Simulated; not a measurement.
# Cr2CO2 MXene monolayer: dipole of the cell against applied field, fitted and tested on a withheld row

System: Cr2CO2 MXene monolayer, 2 O, 2 Cr and 1 C in the cell. Cell as run: a = 2.877, b = 2.877, c = 22.415 Å, angles 90.0, 90.0, 120.0°, 5 atoms. From the study “Cr2CO2 MXene monolayer in a perpendicular field”.

Method: plane-wave DFT, PBE-D3(BJ), built-in PAW; response to a field along the normal, atoms held. The program's warnings: xc potential rough in thin density. There is no gap over 0.03 eV, with or without the field. For an open d or f shell that can be the fault of a semilocal functional without a Hubbard term.

The table, with one value held back:

| applied field (V/Å) | dipole of the cell (e·Å) |
| --- | --- |
| -0.2 | -0.0436 |
| -0.1 | -0.0218 |
| 0 | 0.0000 |
| 0.1 | 0.0218 |
| 0.2 | 0.0436 |
| 0.35 | ? |

Fit the rows given and predict the dipole of the cell at applied field = 0.35 V/Å.

**Law.** In a weak field the induced dipole is proportional to the field, so the points should lie on a straight line whose intercept is the permanent dipole. In symbols, p = c0 + c1 F, with dipole of the cell in e·Å.

**Fit.** Least squares on 5 rows: the means are -5.5511e-18 for F and 0 for the value; the sums about the means are Sxx = 0.1 and Sxy = 0.0218. So c1 = Sxy/Sxx = 0.218 and c0 = 0 − c1 × (-5.5511e-18) = 0.

| applied field (V/Å) | computed | fit | computed − fit |
| --- | --- | --- | --- |
| -0.2 | -0.0436 | -0.04360 | 0.00000 |
| -0.1 | -0.0218 | -0.02180 | 0.00000 |
| 0 | 0.0000 | 0.00000 | 0.00000 |
| 0.1 | 0.0218 | 0.02180 | 0.00000 |
| 0.2 | 0.0436 | 0.04360 | 0.00000 |

The slope, 0.218 e Å²/V, is the response of the cell; times 14.40 eV Å it is a polarisability volume α of 3.14 Å³. Over the cell's area of 7.168 Å², 4πα/A = 5.5 Å, which in a slab model is d (1 − 1/ε).

**Prediction.** At applied field = 0.35 V/Å the law predicts 0.07630 e·Å. The computed value is 0.0763 e·Å, within one unit of its last digit of the prediction. The row lies beyond the fitted rows, so this is an extrapolation. The miss is of the size of the rounding of the printed values.

Measured cost of this study's runs, whether or not they are used above (PBE-D3(BJ), spin-polarised, Cr2CO2, 5 atoms, k-mesh 18×18×1, cutoff 420 eV), all on 4 threads of AMD EPYC 9R14 (Zen 4), shared host:

| run | runs | wall time |
| --- | --- | --- |
| SCF, bands and DOS | 2 | 20 s each |
| SCF and bands | 4 | 12 to 13 s each |

[Hosts, paths, dates, database ids (printed as entryN), source tags and the programs' standing remarks are cut or masked in the printed files.]

[Maps of the electrostatic potential energy from the program leave out the sawtooth potential of an applied field or a dipole correction, so their vacuum need not be flat; planar profiles and work functions include it.]
